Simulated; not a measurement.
## Decaying states in the gap of NbTlBr2OF2: band edges

PBE DFT, plane waves, PAW files.

The structure was built from a prototype and need not be the compound's stable phase.

It takes space group C2 (No. 5, monoclinic). The conventional cell has a = 13.145 Å, b = 4.062 Å, c = 7.122 Å, α = 90.00°, β = 100.49°, γ = 90.00°. Nearest to Nb lie 2 O at 1.77 to 2.29 Å and 2 F at 1.93 Å and 2 Br at 2.58 Å. Nearest to Tl lie 4 F at 2.98 to 3.18 Å and 2 Br at 3.38 Å. Nearest to Br lie 1 Nb at 2.58 Å and 1 Tl at 3.38 Å. Nearest to F lie 1 Nb at 1.93 Å. O has 2 Nb at 1.77 to 2.29 Å nearest. It derives from NbTlBr4O. F for part of the Br in the NbTlBr4O structure of space group C2. Farther neighbours and most contacts between anions are not listed.

This step gave:

```yaml
free_energy: -23752.9277 eV
fermi_energy: 1.984 eV
gap_on_the_k_mesh: 2.483 eV
gap_on_path: 2.483 eV, by band count; negative where bands overlap
direct_gap_on_path: 2.693 eV
edge_places_on_path: 0, 0.9478 1/A along the path
```

Electronic bands along the path, in eV, zero at the Fermi level (highest filled level under fixed occupations); v1 is the highest filled band, c1 the lowest empty one:

```
  point     v4     v3     v2     v1    c1    c2    c3    c4
    VBM  -0.90  -0.36  -0.12   0.00  2.69  2.73  3.40  3.95
halfway  -0.85  -0.71  -0.41  -0.10  2.69  3.27  3.98  4.81
    CBM  -0.73  -0.71  -0.63  -0.55  2.48  4.08  4.15  4.62
```

Q: Write an input that reproduces this.

The system, level and task follow from the heading and the kind of results. Meshes, cutoffs and thresholds can't be read from the results; these are the ones that the run used.

input.yaml

```yaml
crystal:
  lattice:
    - [6.5598672918, -2.0308083211, 0.4036360353]
    - [6.5598672918, 2.0308083211, 0.4036360353]
    - [-1.7239969921, 0.0, 6.9100993414]
  atoms:
    - { symbol: Nb, position: [0.4471196183, 0.5528803817, 0.5] }
    - { symbol: Tl, position: [0.9778274155, 0.0221725845, 0.0] }
    - { symbol: Br, position: [0.6717028512, 0.6396028875, 0.7765644293] }
    - { symbol: F, position: [0.4289599341, 0.396039955, 0.6872371334] }
    - { symbol: Br, position: [0.3603971125, 0.3282971488, 0.2234355707] }
    - { symbol: F, position: [0.603960045, 0.5710400659, 0.3127628666] }
    - { symbol: O, position: [0.0107330234, 0.9892669766, 0.5] }
kpoints:
  mp_grid: { grid: [6, 6, 4] }
  band_path: { path: [VBM, CBM], npoints: 30 }
scf:
  occupations: { method: fixed }
hamiltonian:
  xc: pbe
output:
  eigenvalues: true
  write_potential: true
  write_density: true
  volumetric_format: npy
```

The run is started by

```
dft run input.yaml --threads 2 --pin off --max-ram 4096MiB --backend cpu --events-out ev --progress --plain --runs-dir out
```

The run (SCF and bands, PBE, NbTlBr2OF2, 7 atoms, k-mesh 6×6×4, cutoff 420 eV) took 67 s on 2 threads of Arm Neoverse V2, shared host.

[Logs are printed without paths, hosts, clocks, repeated set-up lines and the standing remarks that a program may print on its own settings, such as how far it seeks lower states.]

[Hosts, paths, dates, database ids (printed as entryN), source tags and the programs' standing remarks are cut or masked in the printed files.]
